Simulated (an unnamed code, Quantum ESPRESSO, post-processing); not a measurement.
Records of electronic-structure calculations.

```
Ballistic transmission: Be chain with one atom pushed 1.0 Å aside at constant bo
1.0
     7.50000    0.00000    0.00000
     0.00000    7.50000    0.00000
     0.00000    0.00000   23.15657
Be
11
Direct
  0.50000 0.50000 0.00000
  0.50000 0.50000 0.09285
  0.50000 0.50000 0.18569
  0.50000 0.50000 0.27854
  0.50000 0.50000 0.37138
  0.63333 0.50000 0.45358
  0.50000 0.50000 0.53577
  0.50000 0.50000 0.62862
  0.50000 0.50000 0.72146
  0.50000 0.50000 0.81431
  0.50000 0.50000 0.90715
# method: plane-wave DFT, PBE, GBRV ultrasoft pseudopotentials (and 3 further levels or steps)
# program: Quantum ESPRESSO 7.5, the unnamed code and post-processing
# settings of one run: cutoff 34 Ry, smearing, Marzari-Vanderbilt smearing, smearing width 0.01 Ry, SCF threshold 1.00e-7 Ry, gbrv-pbe-1.5 potentials, 1×1×3 k-mesh, mpi ranks 2, pools 1, omp threads 1
# notes: The geometry is as built, not relaxed, and the leads are short.
# conductance by pwcond, in doubt: 0 G₀
# conductance by the unnamed code: 0 G₀
```

Wall times in the study that this comes from, which may hold more runs than are used here (PBE, Be, 11 atoms), on shared hosts:

| program | run | k-mesh | cutoff | hardware | runs | wall time |
| --- | --- | --- | --- | --- | --- | --- |
| unnamed code | SCF and transmission | 1×1×4 | 420 eV | 2 threads of Arm Neoverse V1 | 1 | 37 s |

Each time is that of one step. Some steps read the files of earlier runs, which need not all be listed here.

[Logs are printed without paths, hosts, clocks, repeated set-up lines and the standing remarks that a program may print on its own settings, such as how far it seeks lower states.]

[Hosts, paths, dates, database ids (printed as entryN), source tags and the programs' standing remarks are cut or masked in the printed files.]

[Maps of the electrostatic potential energy from the unnamed code leave out the sawtooth potential of an applied field or a dipole correction, so their vacuum need not be flat; planar profiles and work functions include it.]
